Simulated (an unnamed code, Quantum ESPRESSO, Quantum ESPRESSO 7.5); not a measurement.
# honeycomb CdO, 1 layer: biaxial strain by an ASE script

Aim: band edges, gap and stiffness of honeycomb CdO, 1 layer under biaxial strain.

Calculated with Quantum ESPRESSO 7.5; plane-wave DFT, PBE, GBRV ultrasoft pseudopotentials (geometry by the unnamed code with PAW datasets; geometry under PBE).

### Step 1. Starting point

The cell holds 2 atoms: 1 O and 1 Cd. Cell: a = 3.680 Å, b = 3.680 Å, c = 15.000 Å, α = 90.0°, β = 90.0°, γ = 120.0°. It derives from CdO. Vacuum lies along c.

This sheet is a model structure: its symmetry is held, and its stability is not tested here.

### Step 2. Geometry from the unnamed code

A relaxation in the unnamed code fixes the structure of this slab for the runs on it.

Input file input.yaml:

```yaml
crystal:
  lattice:
    - [3.68, 0.0, 0.0]
    - [-1.84, 3.1869734859, 0.0]
    - [0.0, 0.0, 15.0]
  atoms:
    - { symbol: O, position: [0.6666666667, 0.3333333333, 0.5] }
    - { symbol: Cd, position: [0.3333333333, 0.6666666667, 0.5] }
kpoints:
  mp_grid: { grid: [12, 12, 1] }
hamiltonian:
  xc: pbe
scf:
  occupations: { method: fermi_dirac, width: 0.05 }
  convergence: { dr2_threshold: 1.0e-08 }
efield:
  axis: 3
  dipole_correction: true
  ramp_position: 0.97
  ramp_width: 0.04
relax:
  f_tol: 0.01
  cell: { fix: [c, alpha, beta] }
output:
  write_potential: true
  write_density: true
  volumetric_format: npy
```

Run with:

```
$ dft run input.yaml --threads 2 --pin off --max-ram 4096MiB --backend cpu --events-out ev --progress --plain --runs-dir out
```

Numbers of over 12 decimals in the logs are rounded to 6 here.

Output:

```text
Warning: relax.cell: scf.convergence.dr2_threshold = 1e-8 eV is looser than the 2e-10 eV advised for a relaxation that steers and ends on the stress (1e-10 eV for each atom of the cell: 2). What an SCF threshold leaves in a stress goes as its square root, and in the free energy as the threshold itself, and one threshold admits the most on a small cell: [figures from the program's tests cut] Set scf.convergence.dr2_threshold to 2e-10 eV or tighter. The threshold is an SCF's pass mark: one that does not reach it within its budget of iterations ends unconverged, or closes short of it on a stop that the run arms, and scf.convergence.dr2_threshold's page says what that costs each kind of run
Engine: dft, x86_64-unknown-linux-gnu
Pseudopotentials: kind: paw
Pseudopotential: O, paw, valence charge 6, recommended cutoff 420 eV (normal), O.paw
Pseudopotential: Cd, paw, valence charge 20, recommended cutoff 420 eV (normal), Cd.paw
Functional definition: PBE
  parameter kappa = 0.804
  parameter beta = 0.066725
  exchange = pbe_x(kappa = kappa, mu = beta*pi^2/3)
  correlation = pbe_c(beta = beta)
Crystal: 2 atoms, lattice volume = 175.921 Å³
Basis set: ecut = 420 eV, 3423 PW (Γ), exchange–correlation on 50×50×216 points (8 copies of the dense FFT grid, shifted against one another)
Bands: 17, of which v1, the nominal top of the filled ones, is band 13 counted from 1 (12 counted from 0)
Symmetry: 6 space group operations
k-points: 19 of 144 (time reversal used)
Non-local potential: O, projectors of the file, l = 0: 2, l = 1: 2, l = 2: 1
Non-local potential: Cd, projectors of the file, l = 0: 3, l = 1: 2, l = 2: 2, l = 3: 1
PAW form: soft (Blöchl's): semilocal exchange-correlation on the pseudo side does not see the compensation charge
PAW one-centre angular grid: O, 110 points (default); XC on 64 Gauss nodes
PAW one-centre angular grid: Cd, 590 points (default); XC on 64 Gauss nodes
Initial density: superposition of atomic densities (neutral atoms: chi_scale 0, normalization atom), corrected by the library's trained network
Initial wavefunctions: pseudopotential atomic-orbital guess
Functional: x = pbe(κ = 0.804, μ = 0.219515), c = pbe(β = 0.066725)
SCF iter   1: F=—  HF=-8820.901704 eV  |F-HF|=—  |Δ(HF+E_count)|=         —  Δρ=2.08e-3  dr2=4.38e-3  ethr=1.77e-3  p=0.000 e·Å  D=1.76e-4 V/Å  ΔV_dip=-0.00 eV  dr2_dipole=3.78e-8  V_vac-E_F(+/−)=4.43/4.44 eV  ⟨swp⟩=5.9  Hψ=1658  notcnv=0
efield: sawtooth ramp at fractional position 0.9700 (set: `efield.ramp_position`, or a place that a band, a saddle search or an elastic batch's reference lends), width 0.0400; the density the first Hamiltonian is built on has a dipole p = 0.000 e·Å; the dipole correction subtracts the counter field D = 1.76e-4 V/Å, which shifts the + side's vacuum level by -0.00 eV against the − side's; the planar-averaged density in the ramp window peaks in size at 1.0e-5 e/Å³
preconditioner: auto → none  [insulator: Δε(μ)=0.768 eV  Ē_g=11.764 eV  σ=0.050 eV  W_gap=1.00  n_scr=14 (ndim 8)  ℏωp=11.9 eV  f_vac=0.760  D(μ)=0.00/eV (n_scr^D=0)  ε∞_Penn≈2.0]
SCF iter   2: F=—  HF=-8820.901645 eV  |F-HF|=—  |Δ(HF+E_count)|=   5.91e-5  Δρ=1.07e-3  dr2=1.23e-3  ethr=1.69e-5  p=0.000 e·Å  D=3.70e-5 V/Å  ΔV_dip=-0.00 eV  dr2_dipole=6.64e-10  V_vac-E_F(+/−)=4.57/4.57 eV  ⟨swp⟩=2.1  Hψ=694  notcnv=0
SCF iter   3: F=—  HF=-8820.902025 eV  |F-HF|=—  |Δ(HF+E_count)|=   3.80e-4  Δρ=8.33e-4  dr2=1.16e-3  ethr=4.75e-6  p=0.000 e·Å  D=5.63e-5 V/Å  ΔV_dip=-0.00 eV  dr2_dipole=6.13e-9  V_vac-E_F(+/−)=4.59/4.59 eV  ⟨swp⟩=2.1  Hψ=571  notcnv=0
SCF iter   4: F=—  HF=-8820.902016 eV  |F-HF|=—  |Δ(HF+E_count)|=   8.91e-6  Δρ=8.59e-5  dr2=1.31e-5  ethr=4.45e-6  p=0.000 e·Å  D=1.96e-5 V/Å  ΔV_dip=-0.00 eV  dr2_dipole=8.93e-10  V_vac-E_F(+/−)=4.64/4.64 eV  ⟨swp⟩=2.1  Hψ=457  notcnv=0
SCF iter   5: F=—  HF=-8820.902087 eV  |F-HF|=—  |Δ(HF+E_count)|=   7.13e-5  Δρ=3.47e-5  dr2=1.28e-6  ethr=5.05e-8  p=-0.000 e·Å  D=-3.64e-5 V/Å  ΔV_dip=0.00 eV  dr2_dipole=7.60e-9  V_vac-E_F(+/−)=4.65/4.65 eV  ⟨swp⟩=2.2  Hψ=562  notcnv=0
SCF iter   6: F=—  HF=-8820.902128 eV  |F-HF|=—  |Δ(HF+E_count)|=   4.12e-5  Δρ=1.07e-5  dr2=1.55e-7  ethr=4.93e-9  p=0.000 e·Å  D=3.94e-5 V/Å  ΔV_dip=-0.00 eV  dr2_dipole=6.79e-9  V_vac-E_F(+/−)=4.65/4.65 eV  ⟨swp⟩=2.0  Hψ=398  notcnv=0
SCF iter   7: F=-8820.902128 eV  HF=-8820.902128 eV  |F-HF|=1.30e-9  |Δ(HF+E_count)|=   2.85e-8  Δρ=2.77e-6  dr2=7.51e-9  ethr=3.85e-11  p=-0.000 e·Å  D=-3.40e-6 V/Å  ΔV_dip=0.00 eV  dr2_dipole=1.13e-10  V_vac-E_F(+/−)=4.65/4.65 eV  ⟨swp⟩=6.0  Hψ=1945  notcnv=0
SCF 1 converged in 7 iterations: F = -8820.902128 eV  dr2 = 7.51e-9
  greatest PAW one-centre occupation: 1.000 electrons in one spin orbital (limit 2), on the Cd atom at site 1 (counted from 0), in its partial waves of l = 0
relax step   1: F+E_penalty+E_count = -8820.90212837 eV  Δ(F+E_penalty+E_count) = +0.000e0 eV  max|allowed force component| = 1.797e-5 eV/Å  Δτ_max = 0.0000 Å  P = -0.188 GPa  Ω = 175.921 Å³  fix = [c, alpha, beta]  reactions: c +0.000 GPa  (7 SCF iters, accepted)
Crystal: 2 atoms, lattice volume = 174.966 Å³
Basis set: ecut = 420 eV, 3411 PW (Γ), exchange–correlation on 50×50×216 points (8 copies of the dense FFT grid, shifted against one another)
Initial density: handed on by an earlier stage of this run
Initial wavefunctions: those handed on with the density
iter 1 solved again at ethr=2.10e-6 eV; its pass at ethr=3.10e-3 eV (dr2=5.46e-4 eV) is discarded
SCF iter   1: F=—  HF=-8820.903680 eV  |F-HF|=—  |Δ(HF+E_count)|=         —  Δρ=4.90e-4  dr2=4.54e-4  ethr=2.10e-6  p=-0.000 e·Å  D=-3.39e-6 V/Å  ΔV_dip=0.00 eV  dr2_dipole=2.14e-10  V_vac-E_F(+/−)=4.65/4.65 eV  ⟨swp⟩=2.2  Hψ=1804  notcnv=0
efield: sawtooth ramp at fractional position 0.9700 (set: `efield.ramp_position`, or a place that a band, a saddle search or an elastic batch's reference lends), width 0.0400; the density the first Hamiltonian is built on has a dipole p = -0.000 e·Å; the dipole correction subtracts the counter field D = -3.39e-6 V/Å, which shifts the + side's vacuum level by +0.00 eV against the − side's; the planar-averaged density in the ramp window peaks in size at 2.4e-6 e/Å³
preconditioner: auto → none  [insulator: Δε(μ)=0.823 eV  Ē_g=11.826 eV  σ=0.050 eV  W_gap=1.00  n_scr=14 (ndim 8)  ℏωp=11.9 eV  f_vac=0.757  D(μ)=0.00/eV (n_scr^D=0)  ε∞_Penn≈2.0]
[...]
efield: sawtooth ramp at fractional position 0.9700 (set: `efield.ramp_position`, or a place that a band, a saddle search or an elastic batch's reference lends), width 0.0400; the density the first Hamiltonian is built on has a dipole p = 0.000 e·Å; the dipole correction subtracts the counter field D = 5.13e-6 V/Å, which shifts the + side's vacuum level by -0.00 eV against the − side's; the planar-averaged density in the ramp window peaks in size at 2.4e-6 e/Å³
preconditioner: auto → none  [insulator: Δε(μ)=0.813 eV  Ē_g=11.826 eV  σ=0.050 eV  W_gap=1.00  n_scr=14 (ndim 8)  ℏωp=11.9 eV  f_vac=0.757  D(μ)=0.00/eV (n_scr^D=0)  ε∞_Penn≈2.0]
SCF iter   2: F=—  HF=-8820.903906 eV  |F-HF|=—  |Δ(HF+E_count)|=   3.25e-5  Δρ=2.29e-4  dr2=8.44e-5  ethr=2.73e-7  p=-0.000 e·Å  D=-7.19e-7 V/Å  ΔV_dip=0.00 eV  dr2_dipole=1.98e-11  V_vac-E_F(+/−)=4.61/4.61 eV  ⟨swp⟩=2.0  Hψ=494  notcnv=0
SCF iter   3: F=—  HF=-8820.903887 eV  |F-HF|=—  |Δ(HF+E_count)|=   1.85e-5  Δρ=1.90e-5  dr2=3.69e-7  ethr=2.73e-7  p=0.000 e·Å  D=8.30e-7 V/Å  ΔV_dip=-0.00 eV  dr2_dipole=6.05e-13  V_vac-E_F(+/−)=4.62/4.62 eV  ⟨swp⟩=2.0  Hψ=446  notcnv=0
SCF iter   4: F=—  HF=-8820.903930 eV  |F-HF|=—  |Δ(HF+E_count)|=   4.28e-5  Δρ=5.88e-6  dr2=4.53e-8  ethr=1.42e-9  p=0.000 e·Å  D=2.18e-6 V/Å  ΔV_dip=-0.00 eV  dr2_dipole=6.97e-12  V_vac-E_F(+/−)=4.62/4.62 eV  ⟨swp⟩=2.4  Hψ=566  notcnv=0
SCF iter   5: F=-8820.903930 eV  HF=-8820.903930 eV  |F-HF|=7.75e-10  |Δ(HF+E_count)|=   6.49e-9  Δρ=8.36e-7  dr2=8.36e-10  ethr=3.85e-11  p=0.000 e·Å  D=4.79e-7 V/Å  ΔV_dip=-0.00 eV  dr2_dipole=1.52e-12  V_vac-E_F(+/−)=4.62/4.62 eV  ⟨swp⟩=7.5  Hψ=1737  notcnv=0
SCF 3 converged in 5 iterations: F = -8820.903930 eV  dr2 = 8.36e-10
relax step   3: F+E_penalty+E_count = -8820.90393004 eV  Δ(F+E_penalty+E_count) = -2.685e-4 eV  max|allowed force component| = 4.343e-6 eV/Å  Δτ_max = 0.0000 Å  P = +0.002 GPa  Ω = 174.594 Å³  energy of the carried Pulay correction = +6.306e-4 eV  fix = [c, alpha, beta]  reactions: c +0.004 GPa  (5 SCF iters, accepted)
Initial wavefunctions: pseudopotential atomic-orbital guess (no wavefunctions were taken with the density)
iter 1 solved again at ethr=1.89e-7 eV; its pass at ethr=3.10e-3 eV (dr2=4.91e-5 eV) is discarded
SCF iter   1: F=—  HF=-8820.903200 eV  |F-HF|=—  |Δ(HF+E_count)|=         —  Δρ=2.56e-5  dr2=1.96e-7  ethr=1.89e-7  p=0.000 e·Å  D=4.79e-7 V/Å  ΔV_dip=-0.00 eV  dr2_dipole=1.57e-12  V_vac-E_F(+/−)=4.62/4.62 eV  ⟨swp⟩=3.1  Hψ=2596  notcnv=0
efield: sawtooth ramp at fractional position 0.9700 (set: `efield.ramp_position`, or a place that a band, a saddle search or an elastic batch's reference lends), width 0.0400; the density the first Hamiltonian is built on has a dipole p = 0.000 e·Å; the dipole correction subtracts the counter field D = 4.79e-7 V/Å, which shifts the + side's vacuum level by -0.00 eV against the − side's; the planar-averaged density in the ramp window peaks in size at 2.4e-6 e/Å³
preconditioner: auto → none  [insulator: Δε(μ)=0.807 eV  Ē_g=11.821 eV  σ=0.050 eV  W_gap=1.00  n_scr=14 (ndim 8)  ℏωp=11.9 eV  f_vac=0.757  D(μ)=0.00/eV (n_scr^D=0)  ε∞_Penn≈2.0]
SCF iter   2: F=—  HF=-8820.903265 eV  |F-HF|=—  |Δ(HF+E_count)|=   6.49e-5  Δρ=1.38e-5  dr2=1.66e-7  ethr=7.54e-10  p=0.000 e·Å  D=1.38e-6 V/Å  ΔV_dip=-0.00 eV  dr2_dipole=5.92e-13  V_vac-E_F(+/−)=4.62/4.62 eV  ⟨swp⟩=2.5  Hψ=596  notcnv=0
SCF iter   3: F=—  HF=-8820.903265 eV  |F-HF|=—  |Δ(HF+E_count)|=   4.03e-8  Δρ=9.38e-6  dr2=6.42e-8  ethr=6.39e-10  p=0.000 e·Å  D=9.30e-7 V/Å  ΔV_dip=-0.00 eV  dr2_dipole=8.09e-14  V_vac-E_F(+/−)=4.62/4.62 eV  ⟨swp⟩=2.0  Hψ=482  notcnv=0
SCF iter   4: F=-8820.903265 eV  HF=-8820.903265 eV  |F-HF|=1.47e-9  |Δ(HF+E_count)|=   1.74e-8  Δρ=1.60e-6  dr2=1.07e-9  ethr=3.85e-11  p=0.000 e·Å  D=9.58e-7 V/Å  ΔV_dip=-0.00 eV  dr2_dipole=4.83e-14  V_vac-E_F(+/−)=4.62/4.62 eV  ⟨swp⟩=6.9  Hψ=2078  notcnv=0
SCF 4 converged in 4 iterations: F = -8820.903265 eV  dr2 = 1.07e-9
relax step   4: F+E_penalty+E_count = -8820.90326534 eV  Δ(F+E_penalty+E_count) = +6.647e-4 eV  max|allowed force component| = 2.557e-6 eV/Å  Δτ_max = 0.0000 Å  P = -0.003 GPa  Ω = 174.594 Å³  fix = [c, alpha, beta]  reactions: c +0.000 GPa  stress off target by 4.95e-3 GPa on what of the cell is left free  SCF on the basis re-selected at this cell (its energy is not comparable with the rows above)  (4 SCF iters)
basis re-selected at this cell: Δ(F+E_penalty+E_count) = +6.647e-4 eV, ΔP = -0.005 GPa vs the last step (what re-selecting the basis moved, of the pressure what is left beyond the Pulay correction that the steps carried, after the strain that the cell walked since its last selection, with what the two solves' SCF thresholds leave and, on support functions, any second-order correction that the steps lacked; it is no m [...]
WARN: The output density's exchange-correlation potential varies sharply where the density is thin. Do not read a vacuum level from v_tot or v_xc, or from such a field of the output density. On a cell that repeats whose density bears no net charge and no dipole along the vacuum's axis use v_es (v_loc + v_h of the components); under efield.dipole_correction with no amplitude use v_es + v_field, which holds any externa [...]
SCF converged after 4 iterations
Free energy (F): -8820.903265 eV
Harris-Foulkes:  -8820.903265 eV  (|F-HF|=1.47e-9)
Internal energy: -8820.903259 eV  (E = F + TS)
E sigma→0 (E₀):  -8820.903262 eV
Entropy (-TS):   -0.000007 eV (-0.003 meV/atom)
Fermi energy:    -2.005492 eV
Dipole field:    D = 0.000001 V/Å  (p = 0.000001 e·Å, saw-weighted, corrected)
Work function:   Φ+ = 4.6152 eV   Φ− = 4.6152 eV
Levels:          The Fermi level and band energies are counted from a zero that moves with the ramp; work functions are not
--- Per-component energies (eV) ---
  E_band       = -743.512250
  E_kinetic    = 677.674579
  E_local      = -14034.647727  (includes V_loc(G=0)·N_el)
  E_nonlocal   = 82.947722
  E_hartree    = 6710.624874
  E_xc         = -249.034873
  E_vxc        = -313.680635  (∫ρ·V_xc dr)
  E_paw        = -4242.053710  (= ΣΔE_a)
  E_vpaw       = -577.056730  (= ΣTr[D̂ρ^β])
  E_aug_tail   = 0.002403  (compensation charges beyond the density's cutoff)
  E_efield     = 0.000000  (sawtooth field / dipole correction)
  E_vefield    = -0.000005  (∫n·V_field dr)
  E_ewald      = 2233.583473
  E_smearing   = -0.000007  (= −TS)
  E_closure    = 0.000000  (closes the sum)
  Σ components = -8820.903265   (vs F -8820.903265, Δ=0.00e0)
--- Forces (eV/Å), atoms counted from 1 ---
  atom   1  O     -0.00000000     0.00000000    -0.00000275
  atom   2  Cd    -0.00000000    -0.00000000     0.00000236
  max |Σ_I F_I| component: 3.87e-7 eV/Å
--- Stress (GPa, compression-positive) ---
       -0.004950       0.000000      -0.000000
        0.000000      -0.004950       0.000000
       -0.000000       0.000000       0.000170
  P = ⅓ Tr σ = -0.0032 GPa (-0.032 kbar)
--- Band table (eV; the first three rows and the last of 19) ---
  k-point 0: bands = [... 9 lower, -8.8489, -4.1844, -2.4346, -2.4346, -1.6276, 1.6645, 2.4278, 3.7893]
  k-point 1: bands = [... 9 lower, -8.8334, -4.1117, -2.8743, -2.5373, -1.1958, 1.7255, 2.5366, 3.8987]
  k-point 2: bands = [... 9 lower, -8.7924, -3.9135, -3.5968, -2.8170, -0.4860, 1.9053, 2.8608, 4.1795]
  k-point 18: bands = [... 9 lower, -8.2154, -5.6542, -5.2496, -2.9655, 3.3967, 3.6814, 5.1103, 5.8481]
--- Relaxed structure (3 steps of the walk, 3 accepted, 1 SCFs on fresh bases) ---
  F+E_penalty+E_count = -8820.90326534 eV   max|allowed force component| = 2.557e-6 eV/Å   (the final SCF, on the basis selected at the relaxed cell)
  cell:  # Å, volume = 174.5939 Å³
    - [3.666094, 0.0, 0]
    - [-1.833047, 3.174931, 0]
    - [0, 0, 15.0]
  atoms:
    - { symbol: O, position: [0.666667, 0.333333, 0.500000] }
    - { symbol: Cd, position: [0.333333, 0.666667, 0.500000] }
```

The job ended after 4.7 s (2 threads of Intel Xeon 6975P-C (Granite Rapids), shared host; peak memory 0.47 GiB; 7.9 s of CPU time).

The steps of the relaxation:

```
step  energy less that of the first step (eV)  largest force component (eV/Å)  pressure (GPa)  volume (Å³)
   1                                   0.0000                          0.0000           -0.19       175.92
   2                                  -0.0015                          0.0000           -0.05       174.97
   3                                  -0.0018                          0.0000            0.00       174.59
  4*                                  -0.0011                          0.0000            0.00       174.59
```

Relaxation steps marked * repeat the geometry before them on a plane-wave basis chosen anew for their cell, so energy and pressure can jump there.

```
cell as run  before  after  change
      a (Å)   3.680  3.666  -0.4 %
      b (Å)   3.680  3.666  -0.4 %
```

The relaxed structure:

```xyz
2
Lattice="3.6661 0.0000 0.0000 -1.8330 3.1749 0.0000 0.0000 0.0000 15.0000" Properties=species:S:1:pos:R:3
O     1.8330    1.0583    7.5000
Cd    0.0000    2.1166    7.5000
```

Numbers from this step:

```
free energy                                                      : -8820.9033 eV
Fermi energy                                                     : -2.005 eV
gap by band count                                                : 0.8071 eV
symmetry operations                                              : 6
dipole along the normal                                          : 1.23e-6 e·Å
vacuum level at the upper face over a Fermi level inside the gap : 4.615 eV
vacuum level at the lower face over a Fermi level inside the gap : 4.615 eV
```

(Part 1 of 2 ends here.)

[Logs are printed without paths, hosts, clocks, repeated set-up lines and the standing remarks that a program may print on its own settings, such as how far it seeks lower states.]

[Hosts, paths, dates, database ids (printed as entryN), source tags and the programs' standing remarks are cut or masked in the printed files.]

[Maps of the electrostatic potential energy from the unnamed code leave out the sawtooth potential of an applied field or a dipole correction, so their vacuum need not be flat; planar profiles and work functions include it.]
